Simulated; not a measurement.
# Is Ti2Nb in the C11b ordering a stable metal?

The plan: relax Ti2Nb in the C11b ordering, check its phonons, and, if the lattice is stable, compute its Eliashberg function and ρ(T).

Method: DFT LDA, scalar-relativistic, plane waves, PAW.

Most raw output is cut from this account.

The structure was built from a prototype and need not be the compound's stable phase.

### 1. Starting point

The structure is tetragonal, space group I4/mmm (No. 139). Conventional cell: a = 3.287 Å, b = 3.287 Å, c = 9.861 Å, α = 90.00°, β = 90.00°, γ = 90.00°. Nb has 8 Ti at 2.85 Å nearest. Nearest to Ti lie 4 Ti at 2.85 Å and 4 Nb at 2.85 Å. Farther neighbours are not listed.

### 2. Rough relaxation

The start is far from rest, so a relaxation with loose thresholds does the first part.

input.yaml reads:

```yaml
crystal:
  lattice:
    - [3.28707, 0.0, 0.0]
    - [0.0, 3.28707, 0.0]
    - [1.64354, 1.64354, 4.93061]
  atoms:
    - { symbol: Nb, position: [0.0, 0.0, 0.0] }
    - { symbol: Ti, position: [0.66666667, 0.66666667, 0.66666667] }
    - { symbol: Ti, position: [0.33333333, 0.33333333, 0.33333333] }
kpoints:
  mp_grid: { grid: [6, 6, 6] }
hamiltonian:
  xc: lda
scf:
  occupations: { method: gaussian, width: 0.1 }
output:
  forces: true
  stress: true
  eigenvalues: true
relax:
  adjacent_minimum: "off"
  f_tol: 0.05
  max_steps: 80
  cell: { stress_tol: 0.5 }
```

Started as:

```bash
dft run input.yaml --threads 4 --pin off --max-ram 8192MiB --backend cpu --events-out ev --progress --plain --runs-dir out
```

Elapsed: 8 s, on 4 threads of Arm Neoverse V1, shared host; peak memory 0.38 GiB.

Step by step:

| step | energy less that of the first step (eV) | largest force component (eV/Å) | pressure (GPa) | volume (Å³) |
| --- | --- | --- | --- | --- |
| 1 | 0.0000 | 0.5590 | -11.34 | 53.27 |
| 2 | -0.1916 | 0.1223 | 5.64 | 46.87 |
| 3 | -0.2327 | 0.0704 | -0.35 | 48.70 |
| 4 | -0.2363 | 0.0061 | -0.06 | 48.61 |
| 5* | -0.2358 | 0.0060 | -0.08 | 48.61 |
| 6 | -0.2379 | 0.0009 | 0.26 | 48.51 |
| 7 | -0.2492 | 0.3279 | 0.90 | 48.41 |
| 8 | -0.2558 | 0.1035 | 0.62 | 48.42 |
| 9 | -0.1994 | 0.2023 | 1.56 | 48.21 |
| 10 | -0.2552 | 0.0372 | -0.39 | 48.77 |
| 11 | -0.2583 | 0.0043 | -0.04 | 48.62 |
| 12* | -0.2591 | 0.0044 | 0.00 | 48.62 |

Relaxation steps marked * repeat the geometry before them on a plane-wave basis chosen anew for their cell, so energy and pressure can jump there. Relaxation steps 9, 10 were tried and not accepted.

The run keeps the 16 symmetry operations that it works with, so distortions that break them were not tested.

| cell as run | before | after | change |
| --- | --- | --- | --- |
| a (Å) | 3.287 | 3.365 | +2.4 % |
| b (Å) | 3.287 | 3.365 | +2.4 % |
| c (Å) | 5.451 | 4.909 | -9.9 % |
| α (°) | 72.45 | 69.95 | -3.4 % |
| β (°) | 72.45 | 69.95 | -3.4 % |
| volume (Å³/atom) | 17.76 | 16.21 | -8.7 % |

The atoms that moved most (Å, as changes of fractional coordinates times the final cell):

| atom | dx | dy | dz | length |
| --- | --- | --- | --- | --- |
| Ti2 | 0.000 | 0.000 | 0.033 | 0.033 |
| Ti3 | 0.000 | 0.000 | -0.033 | 0.033 |

The relaxed structure:

```
Nb Ti
1.0
     3.36511    0.00000    0.00000
     0.00000    3.36511    0.00000
     1.68255    1.68255    4.29333
Nb Ti
1 2
Direct
  0.00000 0.00000 0.00000
  0.66280 0.66280 0.67440
  0.33720 0.33720 0.32560
```

This step gave:

- pressure: -9.61e-4 GPa
- volume per atom: 16.21 Å³
- metallic on mesh: yes
- gap on the k-mesh: 0 eV

The largest force is now 0.0044 eV/Å and the largest stress component 0.20 GPa.

### 3. Relaxation

Lattice constant and positions set the bands and the force constants, so the cell is relaxed first.

input.yaml, the sections that differ from step 2:

```yaml
crystal:
  lattice:
    - [3.3651055564, 0.0, -1.7062e-06]
    - [0.0, 3.3651055564, -1.7062e-06]
    - [1.6825549551, 1.6825549551, 4.2933321998]
  atoms:
    - { symbol: Nb, position: [0.0, 0.0, 0.0] }
    - { symbol: Ti, position: [0.6628023014, 0.6628023014, 0.6743953971] }
    - { symbol: Ti, position: [0.3371976986, 0.3371976986, 0.3256046029] }
kpoints:
  mp_grid: { grid: [10, 10, 10] }
relax:
  adjacent_minimum: "off"
  f_tol: 0.005
  max_steps: 80
  cell: { stress_tol: 0.05 }
# hamiltonian, scf, output: as in step 2
```

The job ended after 9.4 s (4 threads; peak memory 0.43 GiB; 34 s of CPU time).

The steps of the relaxation:

| step | energy less that of the first step (eV) | largest force component (eV/Å) | pressure (GPa) | volume (Å³) |
| --- | --- | --- | --- | --- |
| 1 | 0.0000 | 0.0109 | 0.12 | 48.62 |
| 2 | -0.0002 | 0.0188 | -0.15 | 48.72 |
| 3 | -0.0002 | 0.0130 | -0.02 | 48.67 |
| 4 | -0.0003 | 0.0030 | 0.00 | 48.65 |
| 5 | -0.0003 | 0.0030 | 0.00 | 48.65 |

The log counts 1 steps on a newly chosen plane-wave basis, not all of them marked here; energy and pressure can jump at such steps.

| conventional cell, symmetrised | before | after | change |
| --- | --- | --- | --- |
| a (Å) | 3.365 | 3.374 | +0.3 % |
| b (Å) | 3.365 | 3.374 | +0.3 % |
| c (Å) | 8.587 | 8.549 | -0.4 % |
| volume (Å³/atom) | 16.21 | 16.22 | +0.1 % |

Final coordinates:

```
Nb Ti
1.0
     3.37361    0.00000    0.00000
     0.00000    3.37361    0.00000
     1.68680    1.68680    4.27473
Nb Ti
1 2
Cartesian
  0.0000 0.0000 0.0000
  3.3736 3.3736 2.8803
  1.6868 1.6868 1.3945
```

This step gave:

```
pressure        : -0.003267 GPa
volume per atom : 16.22 Å³
```

The largest force is now 0.0030 eV/Å and the largest stress component 0.021 GPa.

### 4. Tight relaxation

Residual forces and stress shift phonon frequencies, so the cell is relaxed again, with tight thresholds and the mesh and smearing of this input.

input.yaml reads:

```yaml
crystal:
  lattice:
    - [3.3736050708, 0.0, -1.7105e-06]
    - [0.0, 3.3736050708, -1.7105e-06]
    - [1.6868047028, 1.6868047028, 4.2747297622]
  atoms:
    - { symbol: Nb, position: [0.0, 0.0, 0.0] }
    - { symbol: Ti, position: [0.6631048216, 0.6631048216, 0.6737903568] }
    - { symbol: Ti, position: [0.3368951784, 0.3368951784, 0.3262096432] }
kpoints:
  mp_grid: { grid: [8, 8, 8] }
hamiltonian:
  xc: lda
scf:
  occupations: { method: methfessel_paxton, width: 0.2 }
output:
  forces: true
  stress: true
  eigenvalues: true
relax:
  adjacent_minimum: "off"
  f_tol: 0.001
  max_steps: 60
  cell: { stress_tol: 0.01 }
```

Elapsed: 5.4 s, on 4 threads; peak memory 0.4 GiB.

Little changed from the start: no atom moved by 0.005 Å and no cell edge by 0.1 %.

Numbers from this step:

| Item | Value |
| --- | --- |
| pressure | -6.46e-4 GPa |
| volume per atom | 16.21 Å³ |

The largest force is now 1.8e-4 eV/Å and the largest stress component 0.0064 GPa, small enough for phonons.

### 5. Lattice stability: q 2×2×2, k 6×6×6

Before any scattering is computed, the phonons show whether the structure is a minimum.

input.yaml reads:

```yaml
crystal:
  lattice:
    - [3.3747728392, 0.0, -1.7111e-06]
    - [0.0, 3.3747728392, -1.7111e-06]
    - [1.687388585, 1.687388585, 4.2707917043]
  atoms:
    - { symbol: Nb, position: [0.0, 0.0, 0.0] }
    - { symbol: Ti, position: [0.6631365503, 0.6631365503, 0.6737268995] }
    - { symbol: Ti, position: [0.3368634497, 0.3368634497, 0.3262731005] }
kpoints:
  mp_grid: { grid: [6, 6, 6] }
hamiltonian:
  xc: lda
scf:
  occupations: { method: methfessel_paxton, width: 0.2 }
output:
  eigenvalues: true
phonons:
  method: dfpt
  qmesh: [2, 2, 2]
  temperatures: { t_max: 1000, t_step: 50 }
  qpath:
    path:
      - [[0.0, 0.0, 0.0], [0.5, 0.5, 0.5], [0.5, 0.5, 0.75], [0.5, 0.0, 0.5], [0.0, 0.0, 0.0], [0.0, 0.0, 0.5], [0.42194837, 0.0, 0.71097419]]
      - [[0.57805163, 0.0, 0.28902581], [0.0, 0.0, 0.0]]
      - [[0.5, 0.5, 0.5], [0.57805163, 0.42194837, 0.5]]
      - [[0.42194837, 0.42194837, 0.92194837], [0.0, 0.0, 0.5]]
    npoints: 10
```

Run time: 53 s. Hardware: 4 threads; peak memory 0.69 GiB; 3.4 min of CPU time.

Numbers from this step:

```
zero point energy                                                              : 0.09223 eV/cell
share of imaginary modes in the plain interpolation between solved wavevectors : 3.00e-4
highest frequency, solved or plainly interpolated                              : 278.4 cm⁻¹
Debye temperature (second moment)                                              : 325 K
```

Solved on the 2×2×2 mesh alone; all other wavevectors are interpolated. The phonon branches at the labelled points (cm⁻¹):

| point | branch 1 | branch 2 | branch 3 | branch 4 | branch 5 | branch 6 | branch 7 | branch 8 | branch 9 |
| --- | --- | --- | --- | --- | --- | --- | --- | --- | --- |
| Γ | 0 | 0 | 0 | 210 | 210 | 214 | 228 | 228 | 278 |
| halfway | 77 | 81 | 145 | 162 | 174 | 204 | 211 | 233 | 246 |
| X | 85 | 89 | 117 | 140 | 167 | 210 | 222 | 225 | 227 |
| halfway | 86 | 89 | 104 | 158 | 167 | 202 | 222 | 226 | 228 |
| P | 89 | 91 | 91 | 167 | 182 | 182 | 222 | 227 | 227 |
| halfway | 84 | 120 | 128 | 158 | 163 | 188 | 217 | 222 | 227 |
| N | 75 | 123 | 150 | 150 | 170 | 193 | 210 | 220 | 221 |
| halfway | 62 | 78 | 124 | 160 | 189 | 191 | 230 | 232 | 254 |
| Γ | 0 | 0 | 0 | 210 | 210 | 214 | 228 | 228 | 278 |
| halfway | 7 | 7 | 70 | 157 | 157 | 202 | 249 | 252 | 252 |
| M | 73 | 73 | 84 | 84 | 125 | 188 | 204 | 260 | 260 |
| halfway | 60 | 99 | 102 | 132 | 138 | 189 | 192 | 240 | 255 |
| S | 42 | 139 | 143 | 144 | 182 | 187 | 194 | 207 | 235 |
| jump to S0 | 42 | 139 | 143 | 144 | 182 | 187 | 194 | 207 | 235 |
| halfway | 74 | 88 | 140 | 152 | 193 | 194 | 220 | 229 | 254 |
| Γ | 0 | 0 | 0 | 210 | 210 | 214 | 228 | 228 | 278 |
| jump to X | 85 | 89 | 117 | 140 | 167 | 210 | 222 | 225 | 227 |
| halfway | 89 | 91 | 117 | 139 | 166 | 207 | 222 | 226 | 226 |
| R | 90 | 106 | 118 | 138 | 163 | 199 | 222 | 224 | 228 |
| jump to G | 90 | 106 | 118 | 138 | 163 | 199 | 222 | 224 | 228 |
| halfway | 80 | 108 | 110 | 129 | 165 | 188 | 192 | 220 | 250 |
| M | 73 | 73 | 84 | 84 | 125 | 188 | 204 | 260 | 260 |

Lowest modes at the softest wavevector of the mesh. Modes at q = (0.000, 0.000, 0.500), with each element's share of the kinetic energy:

| mode | frequency (cm⁻¹) | Nb % | Ti % |
| --- | --- | --- | --- |
| 1 | 72.9 | 79 | 21 |
| 2 | 72.9 | 79 | 21 |
| 3 | 84.2 | 0 | 100 |
| 4 | 84.2 | 0 | 100 |
| 5 | 124.9 | 75 | 25 |
| 6 | 187.7 | 0 | 100 |

Displacements in mode 1 (72.9 cm⁻¹), the largest set to 1, in the home cell (x, y, z of the real part, then of the imaginary part):
```
Nb1  1.00  0.76  0.00  0.02 -0.03  0.00
Ti2 -0.51 -0.39  0.00 -0.01  0.01  0.00
Ti3  0.51  0.39  0.00  0.01 -0.01  0.00
```

Displacements in mode 3 (84.2 cm⁻¹), the largest set to 1, in the home cell (x, y, z of the real part, then of the imaginary part):
```
Nb1  0.00  0.00  0.00  0.00  0.00  0.00
Ti2 -0.02  1.00  0.00  0.11  0.00  0.00
Ti3 -0.02  1.00  0.00  0.11  0.00  0.00
```

Phonopy on the run's constants, 19x19x13 mesh, Gaussian sigma 2.3 cm⁻¹. The modes by wavenumber; read off at these points; values in 1/cm⁻¹/cell:

| wavenumber (cm⁻¹) | Nb | Ti |
| --- | --- | --- |
| -20.0 | 0 | 0 |
| -10.0 | 1.2e-4 | 1.2e-4 |
| 0.0 | 5.8e-5 | 6.0e-5 |
| 10.0 | 1.7e-4 | 1.8e-4 |
| 20.0 | 8.9e-4 | 9.4e-4 |
| 30.0 | 0.00183 | 0.00194 |
| 40.0 | 0.00319 | 0.00337 |
| 50.0 | 0.00592 | 0.00628 |
| 60.0 | 0.00955 | 0.00928 |
| 70.0 | 0.0130 | 0.0100 |
| 80.0 | 0.0262 | 0.0134 |
| 86.5 | 0.0435 | 0.0154 |
| 90.0 | 0.0281 | 0.0125 |
| 100.0 | 0.00965 | 0.0105 |
| 110.0 | 0.0111 | 0.0123 |
| 120.0 | 0.0127 | 0.0213 |
| 130.0 | 0.0169 | 0.0334 |
| 140.0 | 0.0155 | 0.0252 |
| 150.0 | 0.0186 | 0.0238 |
| 160.0 | 0.0235 | 0.0345 |
| 162.6 | 0.0259 | 0.0396 |
| 170.0 | 0.0164 | 0.0345 |
| 180.0 | 0.0141 | 0.0352 |
| 186.6 | 0.0180 | 0.0405 |
| 190.0 | 0.0171 | 0.0348 |
| 200.0 | 0.0143 | 0.0353 |
| 210.0 | 0.0113 | 0.0358 |
| 220.0 | 0.00759 | 0.0610 |
| 228.7 | 0.0086 | 0.0771 |
| 230.0 | 0.00847 | 0.0742 |
| 240.0 | 0.00681 | 0.0364 |
| 250.0 | 0.00474 | 0.0230 |
| 260.0 | 0.00113 | 0.00825 |
| 270.0 | 3.4e-5 | 0.00255 |
| 280.0 | 0 | 2.4e-4 |
| 290.0 | 0 | 0 |

No LO-TO term; unit eigenvectors of the mass-weighted matrix. Modes at Γ, with each element's share of the kinetic energy:

| mode | frequency (cm⁻¹) | symmetry | Nb % | Ti % |
| --- | --- | --- | --- | --- |
| 1 | 0.0 | unnamed | 49 | 51 |
| 2 | 0.0 | unnamed | 49 | 51 |
| 3 | 0.0 | unnamed | 49 | 51 |
| 4 | 210.5 | Eu | 51 | 49 |
| 5 | 210.5 | Eu | 51 | 49 |
| 6 | 214.0 | A2u | 51 | 49 |
| 7 | 228.1 | Eg | 0 | 100 |
| 8 | 228.1 | Eg | 0 | 100 |
| 9 | 278.4 | A1g | 0 | 100 |

Displacements in mode 4 (210.5 cm⁻¹), the largest set to 1:
```
Nb1  0.87  1.00  0.00
Ti2 -0.84 -0.97  0.00
Ti3 -0.84 -0.97  0.00
```

Displacements in mode 7 (228.1 cm⁻¹), the largest set to 1:
```
Nb1  0.00  0.00  0.00
Ti2 -0.47 -1.00  0.00
Ti3  0.47  1.00  0.00
```

Among the solved wavevectors the lowest mode, translations apart, is 72.9 cm⁻¹, so these are real on this k mesh.

### 6. Coupling and resistivity: q 2×2×2, k 6×6×6, scattering 8×8×8

The cheapest meshes give a first estimate and the cost of a run.

Changes to input.yaml since step 5:

```diff
@@ -28 +28,5 @@
     npoints: 10
+  electrical_resistivity:
+    mesh: [8, 8, 8]
+    temperatures: [20.0, 50.0, 77.0, 100.0, 150.0, 200.0, 300.0, 400.0, 600.0, 800.0]
+  electron_occupations: "off"
```

The job ended after 63 s (4 threads; peak memory 0.69 GiB).

The run ended with an error.

The program's message: “electrical resistivity: the mode of lowest frequency at the wavevector [0.0000, 0.0000, 0.1250] is imaginary, -10.59 cm⁻¹ (written negative): every mode at the wavevectors of the force constants' own …”

The run stops because a mode is imaginary on the scattering mesh, where no scattering rate is defined; denser k meshes, other smearings and, between solved wavevectors, finer q meshes show whether the instability is real.

### 7. Coupling and resistivity: q 2×2×2, k 8×8×8, scattering 12×12×12

The next rung changes the k mesh of the density and its response; the scattering mesh, which samples the Fermi surface.

Changes to input.yaml since step 6:

```diff
@@ -10,3 +10,3 @@
 kpoints:
-  mp_grid: { grid: [6, 6, 6] }
+  mp_grid: { grid: [8, 8, 8] }
 hamiltonian:
@@ -29,4 +29,3 @@
   electrical_resistivity:
-    mesh: [8, 8, 8]
+    mesh: [12, 12, 12]
     temperatures: [20.0, 50.0, 77.0, 100.0, 150.0, 200.0, 300.0, 400.0, 600.0, 800.0]
-  electron_occupations: "off"
```

It took 2.3 min on 4 threads; peak memory 1.1 GiB.

The run ended with an error.

The program's message: “electrical resistivity: the mode of lowest frequency at the wavevector [0.0000, 0.4167, -0.3333] is imaginary, -36.73 cm⁻¹ (written negative): every mode at the wavevectors of the force constants' own …”

The run stops because a mode is imaginary on the scattering mesh, where no scattering rate is defined; denser k meshes, other smearings and, between solved wavevectors, finer q meshes show whether the instability is real.

### 8. What came out

| Quantity | Value |
| --- | --- |
| phonon run of the rows without a label of their own | LDA, q 2×2×2, k 6×6×6 |
| softest mode on the q mesh | 72.9 cm⁻¹ at q = (0, 0, 0.5) |
| highest frequency, solved or plainly interpolated | 278 cm⁻¹ |

**Reading.** No coupling constant or resistivity was obtained: the scattering run stopped at an imaginary mode. The phonon runs are not spin-polarised. The structure was built by hand as an ordered model, and its stability against other phases was not tested.

[Logs are printed without paths, hosts, clocks, repeated set-up lines and the standing remarks that a program may print on its own settings, such as how far it seeks lower states.]

[Hosts, paths, dates, database ids (printed as entryN), source tags and the programs' standing remarks are cut or masked in the printed files.]
